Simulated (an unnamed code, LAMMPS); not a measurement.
# Relaxing a frame of liquid Li2CO3 from 1100 K (114 atoms), part 2 of 3

How does a frame of liquid Li2CO3 from 1100 K (114 atoms) relax, and what do bonds, charges and levels look like afterwards?

unnamed code; Kohn-Sham DFT, revPBE, PAW (set soft_2), plane waves.

The cell: 19 C, 57 O and 38 Li. The starting topology of bonds comes from the classical model. Sampling is at Γ alone, for a cell whose shortest periodic width is 11 Å.

So far. Step 3 (Single point at the start): The r.m.s. force component of 2.7 eV/Å and the pressure of 11 GPa set the starting point.

### 4. Relaxation

The atoms are relaxed in the fixed cell, aiming at the force tolerance of the input.

Input file input.yaml:

```yaml
crystal:
  lattice:
    - [10.9164, 0.0, 0.0]
    - [0.0, 10.9164, 0.0]
    - [0.0, 0.0, 10.9164]
  atoms:
    [... the 114 atom lines of step 3 ...]
kpoints:
  mp_grid: { grid: [1, 1, 1] }
hamiltonian:
  xc: revpbe
scf:
  occupations: { method: gaussian, width: 0.025 }
output:
  forces: true
relax:
  f_tol: 0.03
  max_steps: 200
```

Command:

```sh
$ dft run input.yaml --threads 4 --pin off --max-ram 8192MiB --backend cpu --events-out ev --progress --plain --runs-dir out
```

Numbers of over 12 decimals in the logs are rounded to 6 here.

Output:

```text
[...]
Crystal: 114 atoms, lattice volume = 1300.883 Å³
Basis set: ecut = 420 eV, 25413 PW (Γ), exchange–correlation on 150×150×150 points (8 copies of the dense FFT grid, shifted against one another)
Bands: 380, of which v1, the nominal top of the filled ones, is band 266 counted from 1 (265 counted from 0)
Symmetry: 1 space group operations
[...]
k-points: 1
[...]
SCF iter   1: F=—  HF=-45037.883167 eV  |F-HF|=—  |Δ(HF+E_count)|=         —  Δρ=5.49e-3  dr2=5.90e-1  ethr=1.77e-3  ⟨swp⟩=6.0  Hψ=1620  notcnv=0  defer=45
[...]
SCF iter   8: F=-45037.764651 eV  HF=-45037.764649 eV  |F-HF|=2.23e-6  |Δ(HF+E_count)|=   1.07e-5  Δρ=1.67e-5  dr2=3.46e-6  ethr=2.90e-9  ⟨swp⟩=2.0  Hψ=1143  notcnv=0
SCF 1 converged in 8 iterations: F = -45037.764651 eV  dr2 = 3.46e-6
[...]
relax step   1: F+E_penalty+E_count = -45037.76465132 eV  Δ(F+E_penalty+E_count) = +0.000e0 eV  max|allowed force component| = 1.102e1 eV/Å  Δτ_max = 0.0000 Å  (8 SCF iters, dr2 threshold 2.25e-5 eV, accepted)
[...]
relax step   2: F+E_penalty+E_count = -45056.15790431 eV  Δ(F+E_penalty+E_count) = -1.839e1 eV  max|allowed force component| = 2.890e0 eV/Å  Δτ_max = 0.1984 Å  (8 SCF iters, dr2 threshold 1.00e-4 eV, accepted)
[...]
relax step   3: F+E_penalty+E_count = -45060.10832042 eV  Δ(F+E_penalty+E_count) = -3.950e0 eV  max|allowed force component| = 1.939e0 eV/Å  Δτ_max = 0.2000 Å  (8 SCF iters, dr2 threshold 1.00e-4 eV, accepted)
relax step   4: F+E_penalty+E_count = -45063.58796567 eV  Δ(F+E_penalty+E_count) = -3.480e0 eV  max|allowed force component| = 1.011e0 eV/Å  Δτ_max = 0.1914 Å  (7 SCF iters, dr2 threshold 1.00e-4 eV, accepted)
relax step   5: F+E_penalty+E_count = -45065.05084746 eV  Δ(F+E_penalty+E_count) = -1.463e0 eV  max|allowed force component| = 9.634e-1 eV/Å  Δτ_max = 0.2000 Å  (7 SCF iters, dr2 threshold 1.00e-4 eV, accepted)
relax step   6: F+E_penalty+E_count = -45066.31415572 eV  Δ(F+E_penalty+E_count) = -1.263e0 eV  max|allowed force component| = 1.171e0 eV/Å  Δτ_max = 0.1927 Å  (8 SCF iters, dr2 threshold 1.00e-4 eV, accepted)
relax step   7: F+E_penalty+E_count = -45067.04956454 eV  Δ(F+E_penalty+E_count) = -7.354e-1 eV  max|allowed force component| = 8.709e-1 eV/Å  Δτ_max = 0.2000 Å  (7 SCF iters, dr2 threshold 1.00e-4 eV, accepted)
relax step   8: F+E_penalty+E_count = -45067.64140836 eV  Δ(F+E_penalty+E_count) = -5.918e-1 eV  max|allowed force component| = 4.575e-1 eV/Å  Δτ_max = 0.1937 Å  (7 SCF iters, dr2 threshold 1.00e-4 eV, accepted)
relax step   9: F+E_penalty+E_count = -45068.02628143 eV  Δ(F+E_penalty+E_count) = -3.849e-1 eV  max|allowed force component| = 6.658e-1 eV/Å  Δτ_max = 0.1949 Å  (7 SCF iters, dr2 threshold 5.78e-5 eV, accepted)
relax step  10: F+E_penalty+E_count = -45068.33191442 eV  Δ(F+E_penalty+E_count) = -3.056e-1 eV  max|allowed force component| = 6.682e-1 eV/Å  Δτ_max = 0.2000 Å  (6 SCF iters, dr2 threshold 1.00e-4 eV, accepted)
relax step  11: F+E_penalty+E_count = -45068.70812336 eV  Δ(F+E_penalty+E_count) = -3.762e-1 eV  max|allowed force component| = 2.301e-1 eV/Å  Δτ_max = 0.1961 Å  (6 SCF iters, dr2 threshold 1.00e-4 eV, accepted)
relax step  12: F+E_penalty+E_count = -45069.07919435 eV  Δ(F+E_penalty+E_count) = -3.711e-1 eV  max|allowed force component| = 5.226e-1 eV/Å  Δτ_max = 0.1951 Å  (8 SCF iters, dr2 threshold 6.28e-6 eV, accepted)
relax step  13: F+E_penalty+E_count = -45069.37009196 eV  Δ(F+E_penalty+E_count) = -2.909e-1 eV  max|allowed force component| = 5.468e-1 eV/Å  Δτ_max = 0.1975 Å  (7 SCF iters, dr2 threshold 3.24e-5 eV, accepted)
relax step  14: F+E_penalty+E_count = -45069.75403278 eV  Δ(F+E_penalty+E_count) = -3.839e-1 eV  max|allowed force component| = 5.681e-1 eV/Å  Δτ_max = 0.2000 Å  (6 SCF iters, dr2 threshold 1.00e-4 eV, accepted)
relax step  15: F+E_penalty+E_count = -45070.01071939 eV  Δ(F+E_penalty+E_count) = -2.567e-1 eV  max|allowed force component| = 6.316e-1 eV/Å  Δτ_max = 0.1949 Å  (6 SCF iters, dr2 threshold 1.00e-4 eV, accepted)
relax step  16: F+E_penalty+E_count = -45070.21025849 eV  Δ(F+E_penalty+E_count) = -1.995e-1 eV  max|allowed force component| = 5.842e-1 eV/Å  Δτ_max = 0.2000 Å  (6 SCF iters, dr2 threshold 1.00e-4 eV, accepted)
relax step  17: F+E_penalty+E_count = -45070.35599194 eV  Δ(F+E_penalty+E_count) = -1.457e-1 eV  max|allowed force component| = 2.747e-1 eV/Å  Δτ_max = 0.1956 Å  (6 SCF iters, dr2 threshold 1.00e-4 eV, accepted)
relax step  18: F+E_penalty+E_count = -45070.48792942 eV  Δ(F+E_penalty+E_count) = -1.319e-1 eV  max|allowed force component| = 2.319e-1 eV/Å  Δτ_max = 0.2000 Å  (7 SCF iters, dr2 threshold 1.67e-5 eV, accepted)
relax step  19: F+E_penalty+E_count = -45070.58934961 eV  Δ(F+E_penalty+E_count) = -1.014e-1 eV  max|allowed force component| = 3.200e-1 eV/Å  Δτ_max = 0.1951 Å  (7 SCF iters, dr2 threshold 1.19e-5 eV, accepted)
relax step  20: F+E_penalty+E_count = -45070.68850231 eV  Δ(F+E_penalty+E_count) = -9.915e-2 eV  max|allowed force component| = 4.341e-1 eV/Å  Δτ_max = 0.1951 Å  (6 SCF iters, dr2 threshold 7.30e-5 eV, accepted)
[...]
relax step  23: F+E_penalty+E_count = -45070.93973303 eV  Δ(F+E_penalty+E_count) = -7.482e-2 eV  max|allowed force component| = 8.710e-2 eV/Å  Δτ_max = 0.2000 Å  (7 SCF iters, dr2 threshold 1.39e-5 eV, accepted)
relax step  24: F+E_penalty+E_count = -45071.01183003 eV  Δ(F+E_penalty+E_count) = -7.210e-2 eV  max|allowed force component| = 7.102e-2 eV/Å  Δτ_max = 0.2000 Å  (9 SCF iters, dr2 threshold 9.55e-7 eV, accepted)
relax step  25: F+E_penalty+E_count = -45071.01500893 eV  Δ(F+E_penalty+E_count) = -3.179e-3 eV  max|allowed force component| = 1.573e-1 eV/Å  Δτ_max = 0.1066 Å  (9 SCF iters, accepted)
relax step  26: F+E_penalty+E_count = -45071.09240530 eV  Δ(F+E_penalty+E_count) = -7.740e-2 eV  max|allowed force component| = 1.232e-1 eV/Å  Δτ_max = 0.2000 Å  (7 SCF iters, dr2 threshold 1.65e-5 eV, accepted)
relax step  27: F+E_penalty+E_count = -45071.15353090 eV  Δ(F+E_penalty+E_count) = -6.113e-2 eV  max|allowed force component| = 5.072e-1 eV/Å  Δτ_max = 0.1958 Å  (7 SCF iters, dr2 threshold 9.32e-6 eV, accepted)
relax step  28: F+E_penalty+E_count = -45071.24509766 eV  Δ(F+E_penalty+E_count) = -9.157e-2 eV  max|allowed force component| = 1.353e-1 eV/Å  Δτ_max = 0.2000 Å  (6 SCF iters, dr2 threshold 1.00e-4 eV, accepted)
relax step  29: F+E_penalty+E_count = -45071.29373614 eV  Δ(F+E_penalty+E_count) = -4.864e-2 eV  max|allowed force component| = 6.972e-2 eV/Å  Δτ_max = 0.2000 Å  (9 SCF iters, dr2 threshold 1.30e-6 eV, accepted)
relax step  30: F+E_penalty+E_count = -45071.29505936 eV  Δ(F+E_penalty+E_count) = -1.323e-3 eV  max|allowed force component| = 2.040e-1 eV/Å  Δτ_max = 0.1926 Å  (9 SCF iters, accepted)
relax step  31: F+E_penalty+E_count = -45071.31829066 eV  Δ(F+E_penalty+E_count) = -2.323e-2 eV  max|allowed force component| = 3.984e-2 eV/Å  Δτ_max = 0.2000 Å  (7 SCF iters, dr2 threshold 1.10e-5 eV, accepted)
relax step  32: F+E_penalty+E_count = -45071.33300958 eV  Δ(F+E_penalty+E_count) = -1.472e-2 eV  max|allowed force component| = 9.310e-2 eV/Å  Δτ_max = 0.2000 Å  (9 SCF iters, accepted)
relax step  33: F+E_penalty+E_count = -45071.33504149 eV  Δ(F+E_penalty+E_count) = -2.032e-3 eV  max|allowed force component| = 1.520e-1 eV/Å  Δτ_max = 0.1994 Å  (9 SCF iters, accepted)
relax step  34: F+E_penalty+E_count = -45071.36885762 eV  Δ(F+E_penalty+E_count) = -3.382e-2 eV  max|allowed force component| = 5.438e-2 eV/Å  Δτ_max = 0.2000 Å  (7 SCF iters, dr2 threshold 2.31e-5 eV, accepted)
relax step  35: F+E_penalty+E_count = -45071.38418307 eV  Δ(F+E_penalty+E_count) = -1.533e-2 eV  max|allowed force component| = 6.560e-2 eV/Å  Δτ_max = 0.2000 Å  (10 SCF iters, accepted)
relax step  36: F+E_penalty+E_count = -45071.37835201 eV  Δ(F+E_penalty+E_count) = +5.831e-3 eV  max|allowed force component| = 4.003e-1 eV/Å  Δτ_max = 0.1953 Å  (10 SCF iters, rejected (line search))
relax step  37: F+E_penalty+E_count = -45071.39278620 eV  Δ(F+E_penalty+E_count) = -8.603e-3 eV  max|allowed force component| = 3.303e-2 eV/Å  Δτ_max = 0.0977 Å  (9 SCF iters, accepted)
relax step  38: F+E_penalty+E_count = -45071.39572723 eV  Δ(F+E_penalty+E_count) = -2.941e-3 eV  max|allowed force component| = 9.442e-2 eV/Å  Δτ_max = 0.0995 Å  (9 SCF iters, accepted)
relax step  39: F+E_penalty+E_count = -45071.39575053 eV  Δ(F+E_penalty+E_count) = -2.331e-5 eV  max|allowed force component| = 1.575e-1 eV/Å  Δτ_max = 0.0741 Å  (7 SCF iters, dr2 threshold 2.26e-6 eV, accepted)
relax step  40: F+E_penalty+E_count = -45071.40047985 eV  Δ(F+E_penalty+E_count) = -4.729e-3 eV  max|allowed force component| = 1.945e-2 eV/Å  Δτ_max = 0.1463 Å  (6 SCF iters, dr2 threshold 2.48e-5 eV, accepted)
relax step  41: F+E_penalty+E_count = -45071.40048242 eV  Δ(F+E_penalty+E_count) = -2.565e-6 eV  max|allowed force component| = 1.936e-2 eV/Å  Δτ_max = 0.0000 Å  (5 SCF iters, accepted)
relax step  42: F+E_penalty+E_count = -45071.40015499 eV  Δ(F+E_penalty+E_count) = +3.274e-4 eV  max|allowed force component| = 7.535e-2 eV/Å  Δτ_max = 0.0925 Å  (8 SCF iters, rejected (line search))
relax step  43: F+E_penalty+E_count = -45071.40134511 eV  Δ(F+E_penalty+E_count) = -8.627e-4 eV  max|allowed force component| = 3.031e-2 eV/Å  Δτ_max = 0.0184 Å  (8 SCF iters, accepted)
relax step  44: F+E_penalty+E_count = -45071.40225691 eV  Δ(F+E_penalty+E_count) = -9.118e-4 eV  max|allowed force component| = 7.087e-3 eV/Å  Δτ_max = 0.0284 Å  (6 SCF iters, dr2 threshold 9.10e-7 eV, accepted)
[...]
relax step  45: F+E_penalty+E_count = -45071.40225706 eV  Δ(F+E_penalty+E_count) = -1.472e-7 eV  max|allowed force component| = 7.029e-3 eV/Å  Δτ_max = 0.0000 Å  (3 SCF iters, accepted)
SCF converged after 3 iterations
Free energy (F): -45071.402257 eV
[...]
Internal energy: -45071.402257 eV  (E = F + TS)
E sigma→0 (E₀):  -45071.402257 eV
Fermi energy:    4.191200 eV
[...]
--- Forces (eV/Å), atoms counted from 1 ---
  atom   1  C     -0.00015313    -0.00123972    -0.00152458
  atom   2  O     -0.00031387     0.00034147    -0.00009096
  atom   3  O      0.00033110    -0.00023656     0.00020604
  atom   4  O     -0.00123846     0.00037614    -0.00031271
  atom   5  C     -0.00016640    -0.00098714     0.00207364
  atom   6  O     -0.00064898    -0.00027360    -0.00009457
  atom   7  O     -0.00096652     0.00113937    -0.00073330
  atom   8  O      0.00009526     0.00112804     0.00028542
  atom   9  C      0.00163250    -0.00152141    -0.00041043
  atom  10  O     -0.00098578     0.00001994    -0.00131405
  atom  11  O      0.00023418     0.00118314     0.00044585
  atom  12  O     -0.00124331     0.00038103    -0.00040180
  atom  13  C      0.00065177     0.00127302     0.00111130
  atom  14  O     -0.00082945    -0.00004011     0.00011549
[...]
atom 113  Li     0.00008835     0.00044653     0.00049244
  atom 114  Li    -0.00005325    -0.00038346     0.00080267
  max |Σ_I F_I| component: 5.37e-5 eV/Å
--- Relaxed structure (45 steps of the walk, 43 accepted, 0 SCFs on fresh bases) ---
  F+E_penalty+E_count = -45071.40225706 eV   max|allowed force component| = 7.029e-3 eV/Å
  atoms:
    - { symbol: C, position: [0.768966, 0.118951, 0.249307] }
    - { symbol: O, position: [0.883532, 0.142160, 0.232376] }
    - { symbol: O, position: [0.697733, 0.081853, 0.162547] }
    - { symbol: O, position: [0.722016, 0.130999, 0.360745] }
[...]
- { symbol: Li, position: [0.268387, 0.315921, 0.037540] }
```

Elapsed: 18 min, on 4 threads of AMD EPYC 7571, shared host; peak memory 1.7 GiB; 66 min of CPU time.

Step by step (22 of 45):

```csv
step,energy less that of the first step (eV),largest force component (eV/Å)
1,0.0000,11.0215
3,-22.3437,1.9388
5,-27.2862,0.9634
7,-29.2849,0.8709
9,-30.2616,0.6658
11,-30.9435,0.2301
14,-31.9894,0.5681
16,-32.4456,0.5842
18,-32.7233,0.2319
20,-32.9239,0.4341
22,-33.1003,0.2455
24,-33.2472,0.0710
26,-33.3278,0.1232
28,-33.4804,0.1353
30,-33.5304,0.2040
32,-33.5684,0.0931
35,-33.6195,0.0656
37,-33.6281,0.0330
39,-33.6311,0.1575
41,-33.6358,0.0194
43,-33.6367,0.0303
45,-33.6376,0.0070
```

Relaxation steps 36, 42 were tried and not accepted.

The atoms that moved most (Å):

```csv
atom,dx,dy,dz,length
Li96,-0.328,-0.521,-1.978,2.072
Li112,1.116,1.568,0.178,1.933
Li89,1.445,0.341,0.846,1.709
Li113,0.740,1.048,1.122,1.704
Li101,1.524,-0.510,-0.114,1.612
O71,-1.010,0.567,-0.941,1.492
O11,1.128,0.015,-0.892,1.438
O10,1.110,0.166,-0.845,1.405
```

The relaxation changed the energy by -295 meV/atom, and atoms moved by 0.88 Å r.m.s., 2.1 Å at most.

### 5. Distances and neighbours after relaxation

Bonds before and after, by the cutoffs listed below:

```csv
pair,bonds before,bonds after,mean before (Å),mean after (Å),spread before (Å),spread after (Å)
O-Li,150,152,2.139,2.040,0.168,0.103
O-C,57,57,1.263,1.301,0.051,0.013
```

Density 1.79 g/cm³, 11.41 Å³ an atom.

g(r), total and by pair (bins of 0.2 Å):

```csv
r (Å),total,O-O,O-Li,O-C,Li-Li,Li-C,C-C
1.20,1.32,0.00,0.00,7.95,0.00,0.00,0.00
1.40,1.36,0.00,0.00,8.15,0.00,0.00,0.00
1.60,0.00,0.00,0.00,0.00,0.00,0.00,0.00
1.80,0.09,0.00,0.28,0.00,0.00,0.00,0.00
2.00,2.20,0.00,6.60,0.00,0.00,0.00,0.00
2.20,1.49,3.58,1.78,0.00,0.00,0.00,0.00
2.40,0.26,0.00,0.13,0.00,0.12,1.85,0.00
2.60,0.45,0.00,0.17,0.00,1.04,2.48,0.00
2.80,0.74,0.44,0.43,0.06,1.46,2.84,0.00
3.00,1.10,1.16,0.58,0.32,1.19,3.90,0.00
3.20,1.06,1.81,0.73,0.42,1.54,1.13,0.00
3.40,1.01,1.54,0.81,0.82,1.55,0.31,0.25
3.60,1.04,0.98,1.25,1.37,0.94,0.28,0.46
3.80,1.18,0.89,1.38,1.74,1.00,0.24,2.56
4.00,1.12,0.86,1.25,1.82,0.85,0.45,1.45
4.20,1.02,0.65,1.20,1.60,0.70,0.77,1.13
4.40,0.92,0.85,0.95,1.29,0.55,0.70,1.17
4.60,1.04,1.02,0.93,1.43,0.88,0.78,2.15
4.80,1.00,1.19,0.92,0.77,1.12,0.84,1.87
5.00,1.04,1.10,1.04,0.80,1.27,1.00,1.24
5.20,1.02,1.30,0.78,0.69,1.35,1.11,1.60
5.40,0.94,1.09,0.78,0.66,1.31,1.13,1.08
```

Bonds by pair of elements; cutoffs follow the first minimum of g(r), held within bounds set by covalent radii, and pairs that aren't listed don't count as bonded:

```csv
pair A-B,cutoff (Å),bonds,mean length (Å),spread (Å),shortest (Å),B about A,A about B
O-Li,2.48,152,2.04,0.103,1.82,2.67,4
O-C,1.73,57,1.30,0.013,1.28,1,3
```

How many atoms have how many bonded neighbours:

```csv
element,mean,3,4,5
C,3,19,0,0
Li,4,4,30,4
O,3.67,23,30,4
```

Bond angles, per cent of each kind in bins of 5°:

```csv
angle (°),O-Li-O,C-O-Li,Li-O-Li,O-C-O
60–65,5.6,0.0,0.0,0.0
65–70,1.3,0.0,0.0,0.0
70–75,0.0,0.0,1.5,0.0
75–80,0.0,1.3,10.2,0.0
80–85,1.7,6.6,12.4,0.0
85–90,7.3,7.2,5.1,0.0
90–95,8.6,6.6,10.2,0.0
95–100,8.6,2.6,9.5,0.0
100–105,7.3,7.2,8.8,0.0
105–110,15.9,8.6,8.0,0.0
110–115,7.8,9.2,7.3,0.0
115–120,9.5,7.9,5.1,52.6
120–125,7.3,10.5,2.9,47.4
125–130,6.9,9.2,5.8,0.0
130–135,3.0,5.3,2.9,0.0
135–140,4.3,4.6,0.7,0.0
140–145,1.3,2.0,2.9,0.0
145–150,0.9,4.6,0.7,0.0
150–155,1.3,2.0,0.7,0.0
155–160,0.4,1.3,4.4,0.0
160–165,0.9,2.0,0.0,0.0
165–170,0.0,0.7,0.7,0.0
170–175,0.0,0.7,0.0,0.0
```

Bond angles (no mean is given where the spread exceeds 20°):

```csv
angle,count,mean (°),spread (°)
O-Li-O,232,-,-
C-O-Li,152,-,-
Li-O-Li,137,-,-
O-C-O,57,120,1.6
```

Bond length by coordination (bonds to H left out):

```csv
element,coordination,atoms,mean bond length (Å)
Li,3,4,1.95
Li,4,30,2.04
Li,5,4,2.08
O,3,23,1.75
O,4,30,1.87
O,5,4,1.99
```

First main peaks of g(r), for some of the pairs, lie near 2.2 Å (O-O), 2.0 Å (O-Li), 1.3 Å (O-C), 2.9 Å (Li-C) and 3.9 Å (C-C). With the cutoffs above, all C atoms have 3, 79 % of Li atoms have 4 and 53 % of O atoms have 4 bonded neighbours.

(Continued in part 3 of 3.)

[Logs are printed without paths, hosts, clocks, repeated set-up lines and the standing remarks that a program may print on its own settings, such as how far it seeks lower states.]

[Hosts, paths, dates, database ids (printed as entryN), source tags and the programs' standing remarks are cut or masked in the printed files.]
